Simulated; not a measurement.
## The stack of 1T-SnS2 under 1T-HfS2, upper layer turned by 180° under a gate

Wanted: Fermi level and gate voltage of the stack of 1T-SnS2 under 1T-HfS2, upper layer turned by 180° as it is charged.

Program: an electronic-structure code. Level of theory: plane-wave DFT, PBE-D3(BJ), built-in PAW. Results are calculated unless marked as measured.

### Step 1. Starting point

The cell holds 6 atoms: 4 S, 1 Sn and 1 Hf. Cell: a = 3.670 Å, b = 3.670 Å, c = 47.027 Å, α = 90.0°, β = 90.0°, γ = 120.0°. Regions: layer 1: 1T-SnS2, 3 atoms (2 S and 1 Sn); layer 2: 1T-HfS2, 3 atoms (2 S and 1 Hf). Vacuum lies along c.

### Step 2. Relaxation

The starting cell is a guess, so the in-plane lattice and the atoms are relaxed first, with the slab cut off from its images along the normal.

input.yaml reads:

```yaml
crystal:
  lattice:
    - [3.67, 0.0, 0.0]
    - [-1.835, 3.1783132319, 0.0]
    - [0.0, 0.0, 47.0273260323]
  atoms:
    - { symbol: S, position: [0.6666666667, 0.3333333333, 0.414652536] }
    - { symbol: Sn, position: [0.0, 0.0, 0.433951601] }
    - { symbol: S, position: [0.3333333333, 0.6666666667, 0.4532506659] }
    - { symbol: S, position: [0.6666666667, 0.3333333333, 0.5170433638] }
    - { symbol: Hf, position: [0.3333333333, 0.6666666667, 0.5511954139] }
    - { symbol: S, position: [0.0, 0.0, 0.585347464] }
  periodic: [true, true, false]
kpoints:
  mp_grid: { grid: [12, 12, 1] }
hamiltonian:
  xc: pbe
  dispersion: d3bj
scf:
  occupations: { method: fermi_dirac, width: 0.05 }
  convergence: { dr2_threshold: 1.0e-09 }
relax:
  f_tol: 0.004
  max_steps: 90
  cell: {}
output:
  write_potential: true
  write_density: true
  volumetric_format: npy
```

On the command line:

```sh
> dft run input.yaml --threads 4 --pin off --max-ram 12288MiB --backend cpu --events-out ev --progress --plain --runs-dir out
```

Numbers of over 12 decimals in the logs are rounded to 6 here.

What it wrote:

```text
Warning: relax.cell: scf.convergence.dr2_threshold = 1e-9 eV is looser than the 1.84624198955e-10 eV advised for a relaxation that steers and ends on the stress (1e-10 eV for each atom of the cell: 6, times the square of relax.cell.stress_2d_tol = 0.05 N/m over 18.0 Å (the atoms' height at the walk's start and 5 Å past either face), 2.774e-2 GPa, over a crystal's default 0.05). What an SCF threshold leaves in a stress goes as its square root, and in the free energy as the threshold itself, and one threshold admits the most on a small cell: [figures from the program's tests cut] Set scf.convergence.dr2_threshold to 1.84624198955e-10 eV or tighter. [rest of the remark cut]
Engine: dft, aarch64-unknown-linux-gnu
Pseudopotentials: kind: paw
Pseudopotential: S, paw, valence charge 6, recommended cutoff 420 eV (normal), S.paw
Pseudopotential: Sn, paw, valence charge 14, recommended cutoff 420 eV (normal), Sn.paw
Pseudopotential: Hf, paw, valence charge 26, recommended cutoff 420 eV (normal), Hf.paw
Functional definition: PBE
  parameter kappa = 0.804
  parameter beta = 0.066725
  exchange = pbe_x(kappa = kappa, mu = beta*pi^2/3)
  correlation = pbe_c(beta = beta)
Crystal: 6 atoms, lattice volume = 548.546 Å³
Basis set: ecut = 420 eV, 10669 PW (Γ), exchange–correlation on 50×50×640 points (8 copies of the dense FFT grid, shifted against one another)
Bands: 39, of which v1, the nominal top of the filled ones, is band 32 counted from 1 (31 counted from 0)
Symmetry: 6 space group operations
Space group: P3m1 (ITA 156), of the structure as read, at distance tolerance 8.2e-5 Å
k-points: 19 of 144 (time reversal used)
Non-local potential: S, projectors of the file, l = 0: 2, l = 1: 2, l = 2: 2
Non-local potential: Sn, projectors of the file, l = 0: 2, l = 1: 2, l = 2: 2, l = 3: 2
Non-local potential: Hf, projectors of the file, l = 0: 3, l = 1: 2, l = 2: 2, l = 3: 3
PAW form: soft (Blöchl's): semilocal exchange-correlation on the pseudo side does not see the compensation charge
PAW one-centre angular grid: S, 110 points (default); XC on 64 Gauss nodes
PAW one-centre angular grid: Sn, 590 points (default); XC on 64 Gauss nodes
PAW one-centre angular grid: Hf, 590 points (default); XC on 64 Gauss nodes
Initial density: superposition of atomic densities (neutral atoms: chi_scale 0, normalization atom), corrected by the library's trained network
Initial wavefunctions: pseudopotential atomic-orbital guess
Functional: x = pbe(κ = 0.804, μ = 0.219515), c = pbe(β = 0.066725)
SCF iter   1: F=—  HF=-25357.119534 eV  |F-HF|=—  |Δ(HF+E_count)|=         —  Δρ=1.80e-3  dr2=5.50e-2  ethr=1.77e-3  ⟨swp⟩=18.9  Hψ=6011  notcnv=0  defer=5
preconditioner: auto → Resta (q_TF=auto, 1.907 Å⁻¹)  ε∞=1.7  [insulator: Δε(μ)=0.879 eV  Ē_g=13.738 eV  σ=0.050 eV  W_gap=1.00  n_scr=28 (ndim 8)  ℏωp=11.9 eV  f_vac=0.752  D(μ)=0.00/eV (n_scr^D=0)  ε∞_Penn≈1.7  vacuum switching on, ρ_ref=1.4e-2 e/Å³]
SCF iter   2: F=—  HF=-25357.106570 eV  |F-HF|=—  |Δ(HF+E_count)|=   1.30e-2  Δρ=1.05e-3  dr2=3.20e-2  ethr=8.60e-5  ⟨swp⟩=3.6  Hψ=1830  notcnv=0  defer=35
SCF iter   3: F=—  HF=-25357.105682 eV  |F-HF|=—  |Δ(HF+E_count)|=   8.88e-4  Δρ=7.43e-4  dr2=2.60e-2  ethr=4.99e-5  ⟨swp⟩=3.1  Hψ=1178  notcnv=0  defer=35
SCF iter   4: F=—  HF=-25357.103335 eV  |F-HF|=—  |Δ(HF+E_count)|=   2.35e-3  Δρ=3.26e-4  dr2=1.70e-3  ethr=4.06e-5  ⟨swp⟩=2.1  Hψ=1026  notcnv=0  defer=36
SCF iter   5: F=—  HF=-25357.103359 eV  |F-HF|=—  |Δ(HF+E_count)|=   2.41e-5  Δρ=1.55e-4  dr2=1.66e-4  ethr=2.65e-6  ⟨swp⟩=3.1  Hψ=1264  notcnv=0  defer=35
SCF iter   6: F=—  HF=-25357.103497 eV  |F-HF|=—  |Δ(HF+E_count)|=   1.39e-4  Δρ=5.23e-5  dr2=1.48e-5  ethr=2.59e-7  ⟨swp⟩=3.0  Hψ=1445  notcnv=0  defer=35
SCF iter   7: F=—  HF=-25357.103493 eV  |F-HF|=—  |Δ(HF+E_count)|=   4.51e-6  Δρ=2.38e-5  dr2=6.43e-6  ethr=2.32e-8  ⟨swp⟩=2.9  Hψ=1558  notcnv=0  defer=35
SCF iter   8: F=—  HF=-25357.103494 eV  |F-HF|=—  |Δ(HF+E_count)|=   1.00e-6  Δρ=7.73e-6  dr2=5.56e-7  ethr=1.01e-8  ⟨swp⟩=3.6  Hψ=1486  notcnv=0  defer=35
SCF iter   9: F=—  HF=-25357.103560 eV  |F-HF|=—  |Δ(HF+E_count)|=   6.56e-5  Δρ=3.07e-6  dr2=4.10e-8  ethr=8.69e-10  ⟨swp⟩=3.1  Hψ=1696  notcnv=0  defer=35
SCF iter  10: F=—  HF=-25357.103560 eV  |F-HF|=—  |Δ(HF+E_count)|=   5.82e-8  Δρ=1.16e-6  dr2=4.30e-9  ethr=6.41e-11  ⟨swp⟩=3.0  Hψ=1514  notcnv=0  defer=35
SCF iter  11: F=-25357.103560 eV  HF=-25357.103560 eV  |F-HF|=4.58e-9  |Δ(HF+E_count)|=   2.76e-8  Δρ=3.51e-7  dr2=3.95e-10  ethr=1.56e-12  ⟨swp⟩=13.2  Hψ=6631  notcnv=0
SCF 1 converged in 11 iterations: F = -25357.103560 eV  dr2 = 3.95e-10
  greatest PAW one-centre occupation: 0.999 electrons in one spin orbital (limit 2), on the Hf atom at site 4 (counted from 0), in its partial waves of l = 0
relax step   1: F+E_penalty+E_count = -25357.10355970 eV  Δ(F+E_penalty+E_count) = +0.000e0 eV  max|allowed force component| = 6.570e0 eV/Å  Δτ_max = 0.0000 Å  P = +22.414 N/m  Ω = 548.546 Å³  fix = [c, alpha, beta]  reactions: c +0.000 N/m  (11 SCF iters, accepted)
Crystal: 6 atoms, lattice volume = 556.271 Å³
Basis set: ecut = 420 eV, 10921 PW (Γ), exchange–correlation on 50×50×640 points (8 copies of the dense FFT grid, shifted against one another)
Initial density: handed on by an earlier stage of this run
Initial wavefunctions: those handed on with the density
iter 1 solved again at ethr=3.50e-4 eV; its pass at ethr=3.10e-3 eV (dr2=2.24e-1 eV) is discarded
SCF iter   1: F=—  HF=-25359.635359 eV  |F-HF|=—  |Δ(HF+E_count)|=         —  Δρ=4.63e-3  dr2=2.19e-1  ethr=3.50e-4  ⟨swp⟩=3.0  Hψ=5910  notcnv=0  defer=2
preconditioner: auto → Resta (q_TF=auto, 1.903 Å⁻¹)  ε∞=1.8  [insulator: Δε(μ)=0.817 eV  Ē_g=13.503 eV  σ=0.050 eV  W_gap=1.00  n_scr=28 (ndim 8)  ℏωp=11.8 eV  f_vac=0.751  D(μ)=0.00/eV (n_scr^D=0)  ε∞_Penn≈1.8  vacuum switching on, ρ_ref=1.3e-2 e/Å³]
SCF iter   2: F=—  HF=-25359.588457 eV  |F-HF|=—  |Δ(HF+E_count)|=   4.69e-2  Δρ=2.11e-3  dr2=3.08e-2  ethr=3.42e-4  ⟨swp⟩=5.1  Hψ=1663  notcnv=0  defer=8
SCF iter   3: F=—  HF=-25359.585792 eV  |F-HF|=—  |Δ(HF+E_count)|=   2.66e-3  Δρ=1.26e-3  dr2=1.63e-2  ethr=4.81e-5  ⟨swp⟩=2.7  Hψ=1282  notcnv=0  defer=35
SCF iter   4: F=—  HF=-25359.584776 eV  |F-HF|=—  |Δ(HF+E_count)|=   1.02e-3  Δρ=7.10e-4  dr2=7.18e-3  ethr=2.55e-5  ⟨swp⟩=2.4  Hψ=1019  notcnv=0  defer=35
SCF iter   5: F=—  HF=-25359.584259 eV  |F-HF|=—  |Δ(HF+E_count)|=   5.17e-4  Δρ=3.61e-4  dr2=7.98e-4  ethr=1.12e-5  ⟨swp⟩=2.4  Hψ=992  notcnv=0  defer=35
[...]
SCF iter  11: F=—  HF=-25360.845302 eV  |F-HF|=—  |Δ(HF+E_count)|=   1.97e-8  Δρ=6.42e-7  dr2=2.02e-9  ethr=2.62e-11  ⟨swp⟩=3.1  Hψ=1388  notcnv=0  defer=29
SCF iter  12: F=-25360.845302 eV  HF=-25360.845302 eV  |F-HF|=2.15e-10  |Δ(HF+E_count)|=   1.44e-9  Δρ=1.59e-7  dr2=4.11e-10  ethr=1.56e-12  ⟨swp⟩=12.8  Hψ=6267  notcnv=0
SCF 3 converged in 12 iterations: F = -25360.845302 eV  dr2 = 4.11e-10
relax step   3: F+E_penalty+E_count = -25360.84530209 eV  Δ(F+E_penalty+E_count) = -1.261e0 eV  max|allowed force component| = 2.031e0 eV/Å  Δτ_max = 0.1947 Å  P = +1.272 N/m  Ω = 554.138 Å³  energy of the carried Pulay correction = -5.291e-4 eV  fix = [c, alpha, beta]  reactions: c +0.000 N/m  (12 SCF iters, accepted)
[...]
relax step   4: F+E_penalty+E_count = -25361.23890532 eV  Δ(F+E_penalty+E_count) = -3.936e-1 eV  max|allowed force component| = 2.641e-1 eV/Å  Δτ_max = 0.1942 Å  P = -0.024 N/m  Ω = 543.978 Å³  energy of the carried Pulay correction = +4.362e-4 eV  fix = [c, alpha, beta]  reactions: c -0.000 N/m  (11 SCF iters, accepted)
[...]
relax step   5: F+E_penalty+E_count = -25361.27042077 eV  Δ(F+E_penalty+E_count) = -3.152e-2 eV  max|allowed force component| = 1.301e-1 eV/Å  Δτ_max = 0.1949 Å  P = -0.234 N/m  Ω = 542.630 Å³  energy of the carried Pulay correction = +5.656e-4 eV  fix = [c, alpha, beta]  reactions: c -0.000 N/m  (12 SCF iters, accepted)
[...]
relax step   6: F+E_penalty+E_count = -25361.27288936 eV  Δ(F+E_penalty+E_count) = -2.469e-3 eV  max|allowed force component| = 4.516e-2 eV/Å  Δτ_max = 0.0162 Å  P = -0.060 N/m  Ω = 539.276 Å³  energy of the carried Pulay correction = +8.890e-4 eV  fix = [c, alpha, beta]  reactions: c -0.000 N/m  (10 SCF iters, accepted)
[...]
relax step   7: F+E_penalty+E_count = -25361.27301967 eV  Δ(F+E_penalty+E_count) = -1.303e-4 eV  max|allowed force component| = 7.636e-3 eV/Å  Δτ_max = 0.0070 Å  P = -0.043 N/m  Ω = 539.718 Å³  energy of the carried Pulay correction = +8.463e-4 eV  fix = [c, alpha, beta]  reactions: c -0.000 N/m  (9 SCF iters, accepted)
[...]
relax step   8: F+E_penalty+E_count = -25361.27304136 eV  Δ(F+E_penalty+E_count) = -2.169e-5 eV  max|allowed force component| = 5.768e-4 eV/Å  Δτ_max = 0.0010 Å  P = -0.003 N/m  Ω = 539.574 Å³  energy of the carried Pulay correction = +8.603e-4 eV  fix = [c, alpha, beta]  reactions: c -0.000 N/m  (8 SCF iters, accepted)
Initial wavefunctions: pseudopotential atomic-orbital guess (no wavefunctions were taken with the density)
iter 1 solved again at ethr=2.48e-7 eV; its pass at ethr=3.10e-3 eV (dr2=1.58e-4 eV) is discarded
SCF iter   1: F=—  HF=-25361.272558 eV  |F-HF|=—  |Δ(HF+E_count)|=         —  Δρ=8.01e-6  dr2=4.95e-8  ethr=2.48e-7  ⟨swp⟩=6.3  Hψ=9188  notcnv=0
eigensolver tolerance schedule: the retry pair's looser diagonalisation over-reported the residual by 3200.64 of it (diagonalisation noise at 0.34 of the residual, at the tolerance the schedule requests for it); recorded, not acted on — ethr = c·dr2/N_el stays at c = 1.0e-1
SCF iter   2: F=—  HF=-25361.272593 eV  |F-HF|=—  |Δ(HF+E_count)|=   3.45e-5  Δρ=4.56e-6  dr2=4.34e-8  ethr=7.73e-11  ⟨swp⟩=5.4  Hψ=2805  notcnv=0
SCF iter   3: F=—  HF=-25361.272593 eV  |F-HF|=—  |Δ(HF+E_count)|=   1.13e-8  Δρ=2.41e-6  dr2=1.37e-8  ethr=6.79e-11  ⟨swp⟩=2.3  Hψ=1352  notcnv=0
SCF iter   4: F=—  HF=-25361.272593 eV  |F-HF|=—  |Δ(HF+E_count)|=   1.28e-8  Δρ=1.26e-6  dr2=2.86e-8  ethr=2.13e-11  ⟨swp⟩=3.1  Hψ=1438  notcnv=0
SCF iter   5: F=-25361.272593 eV  HF=-25361.272593 eV  |F-HF|=2.66e-10  |Δ(HF+E_count)|=  9.97e-10  Δρ=4.76e-7  dr2=9.38e-10  ethr=1.56e-12  ⟨swp⟩=16.0  Hψ=7218  notcnv=0
SCF 9 converged in 5 iterations: F = -25361.272593 eV  dr2 = 9.38e-10
relax step   9: F+E_penalty+E_count = -25361.27259255 eV  Δ(F+E_penalty+E_count) = +4.488e-4 eV  max|allowed force component| = 4.914e-4 eV/Å  Δτ_max = 0.0000 Å  P = -0.039 N/m  Ω = 539.574 Å³  fix = [c, alpha, beta]  reactions: c -0.000 N/m  stress off target by 3.87e-2 N/m on what of the cell is left free  SCF on the basis re-selected at this cell (its energy is not comparable with the rows above)  (5 SCF iters)
basis re-selected at this cell: Δ(F+E_penalty+E_count) = +4.488e-4 eV, ΔP = -0.035 N/m vs the last step (what re-selecting the basis moved, of the pressure what is left beyond the Pulay correction that the steps carried, after the strain that the cell walked since its last selection, with what the two solves' SCF thresholds leave and, on support functions, any second-order correction that the steps lacked; it is no m [...]
WARN: The output density's exchange-correlation potential varies sharply where the density is thin. Do not read a vacuum level from v_tot or v_xc, or from such a field of the output density. On a cell that repeats whose density bears no net charge and no dipole along the vacuum's axis use v_es (v_loc + v_h of the components); under efield.dipole_correction with no amplitude use v_es + v_field, which holds any externa [...]
SCF converged after 5 iterations
Free energy (F): -25361.272593 eV
Harris-Foulkes:  -25361.272593 eV  (|F-HF|=2.66e-10)
Internal energy: -25361.272592 eV  (E = F + TS)
E sigma→0 (E₀):  -25361.272592 eV
Entropy (-TS):   -0.000000 eV (-0.000 meV/atom)
Fermi energy:    -5.856772 eV
--- Per-component energies (eV) ---
  E_band       = -1250.418567
  E_kinetic    = 1034.587819
  E_local      = -275753.866048  (includes V_loc(G=0)·N_el)
  E_nonlocal   = -1159.862048
  E_hartree    = 137148.868879
  E_xc         = -1068.646362
  E_vxc        = -709.304221  (∫ρ·V_xc dr)
  E_paw        = -13470.648523  (= ΣΔE_a)
  E_vpaw       = 1040.282866  (= ΣTr[D̂ρ^β])
  E_aug_tail   = 0.000004  (compensation charges beyond the density's cutoff)
  E_ewald      = 127909.950691
  E_disp       = -1.657005  (pairwise vdW)
  E_smearing   = -0.000000  (= −TS)
  E_closure    = -0.000000  (closes the sum)
  Σ components = -25361.272593   (vs F -25361.272593, Δ=0.00e0)
--- Forces (eV/Å), atoms counted from 1 ---
  atom   1  S     -0.00000000     0.00000000    -0.00016457
  atom   2  Sn     0.00000000    -0.00000000     0.00009817
  atom   3  S      0.00000000    -0.00000000     0.00044559
  atom   4  S     -0.00000000     0.00000000     0.00008822
  atom   5  Hf    -0.00000000     0.00000000     0.00002204
  atom   6  S      0.00000000    -0.00000000    -0.00049182
  max |Σ_I F_I| component: 2.37e-6 eV/Å
--- 2D stress c σ (N/m, compression-positive) ---
       -0.038671      -0.000000       0.000000
       -0.000000      -0.038671       0.000000
        0.000000       0.000000      -0.000000
  P = ½ c Tr σ = -0.0387 N/m
--- Band table (eV; the first three rows and the last of 19) ---
  k-point 0: bands = [... 28 lower, -6.7884, -6.7884, -6.4279, -6.4279, -4.3511, -4.3511, -4.1268, -3.5452, ... 3 higher]
  k-point 1: bands = [... 28 lower, -6.9345, -6.7751, -6.7367, -6.6144, -4.3262, -4.1016, -3.8622, -3.3784, ... 3 higher]
  k-point 2: bands = [... 28 lower, -7.5302, -7.0154, -6.7059, -6.6861, -4.4718, -3.6966, -3.5862, -3.0453, ... 3 higher]
  k-point 18: bands = [... 28 lower, -8.2722, -8.2534, -7.3528, -7.3417, -4.1052, -3.6240, -2.8059, -2.7754, ... 3 higher]
  the weakly bound empty levels are not read free of the cell's end (no_gap_told)
--- Relaxed structure (8 steps of the walk, 8 accepted, 1 SCFs on fresh bases) ---
  F+E_penalty+E_count = -25361.27259255 eV   max|allowed force component| = 4.914e-4 eV/Å   (the final SCF, on the basis selected at the relaxed cell)
  cell:  # Å, volume = 539.5736 Å³
    - [3.639862, 0, 0]
    - [-1.819931, 3.152213, 0]
    - [0, 0, 47.0273260323]
  atoms:
    - { symbol: S, position: [0.666667, 0.333333, 0.398057] }
    - { symbol: Sn, position: [0, 0, 0.429787] }
    - { symbol: S, position: [0.333333, 0.666667, 0.461457] }
    - { symbol: S, position: [0.666667, 0.333333, 0.524694] }
    - { symbol: Hf, position: [0.333333, 0.666667, 0.555362] }
    - { symbol: S, position: [0, 0, 0.586084] }
```

Elapsed: 2 min, on 4 threads of Arm Neoverse V1, shared host; peak memory 1.1 GiB.

Step by step:

| step | energy less that of the first step (eV) | largest force component (eV/Å) | volume (Å³) |
| --- | --- | --- | --- |
| 1 | 0.0000 | 6.5703 | 548.55 |
| 2 | -2.4807 | 4.1731 | 556.27 |
| 3 | -3.7417 | 2.0310 | 554.14 |
| 4 | -4.1353 | 0.2641 | 543.98 |
| 5 | -4.1669 | 0.1301 | 542.63 |
| 6 | -4.1693 | 0.0452 | 539.28 |
| 7 | -4.1695 | 0.0076 | 539.72 |
| 8 | -4.1695 | 0.0006 | 539.57 |
| 9* | -4.1690 | 0.0005 | 539.57 |

Relaxation steps marked * repeat the geometry before them on a plane-wave basis chosen anew for their cell, so energy and pressure can jump there.

Forces are held to the 6 operations that the run works with; a distortion that breaks them can't arise in this run.

| cell as run | before | after | change |
| --- | --- | --- | --- |
| a (Å) | 3.670 | 3.640 | -0.8 % |
| b (Å) | 3.670 | 3.640 | -0.8 % |

The atoms that moved most (Å, along periodic axes as changes of fractional coordinates times the final cell, across vacuum about the mean position):

| atom | dx | dy | dz | length |
| --- | --- | --- | --- | --- |
| S1 | 0.000 | 0.000 | -0.780 | 0.780 |
| S3 | 0.000 | 0.000 | 0.386 | 0.386 |
| S4 | 0.000 | 0.000 | 0.360 | 0.360 |
| Hf5 | 0.000 | 0.000 | 0.196 | 0.196 |
| Sn2 | 0.000 | 0.000 | -0.196 | 0.196 |
| S6 | 0.000 | 0.000 | 0.035 | 0.035 |

The relaxed structure:

```cif
data_structure
_symmetry_space_group_name_H-M 'P 1'
_symmetry_Int_Tables_number 1
_cell_length_a 3.6399
_cell_length_b 3.6399
_cell_length_c 47.0273
_cell_angle_alpha 90.000
_cell_angle_beta 90.000
_cell_angle_gamma 120.000
_cell_volume 539.57
loop_
_atom_site_label
_atom_site_type_symbol
_atom_site_fract_x
_atom_site_fract_y
_atom_site_fract_z
_atom_site_occupancy
S1 S 0.66667 0.33333 0.39806 1
Sn2 Sn 0.00000 0.00000 0.42979 1
S3 S 0.33333 0.66667 0.46146 1
S4 S 0.66667 0.33333 0.52469 1
Hf5 Hf 0.33333 0.66667 0.55536 1
S6 S 0.00000 0.00000 0.58608 1
```

The lattice constant a goes from 3.670 to 3.640 Å.

(Continued in part 2 of 3.)

[Logs are printed without paths, hosts, clocks, repeated set-up lines and the standing remarks that a program may print on its own settings, such as how far it seeks lower states.]

[Hosts, paths, dates, database ids (printed as entryN), source tags and the programs' standing remarks are cut or masked in the printed files.]

[Maps of the electrostatic potential energy from the program leave out the sawtooth potential of an applied field or a dipole correction, so their vacuum need not be flat; planar profiles and work functions include it.]
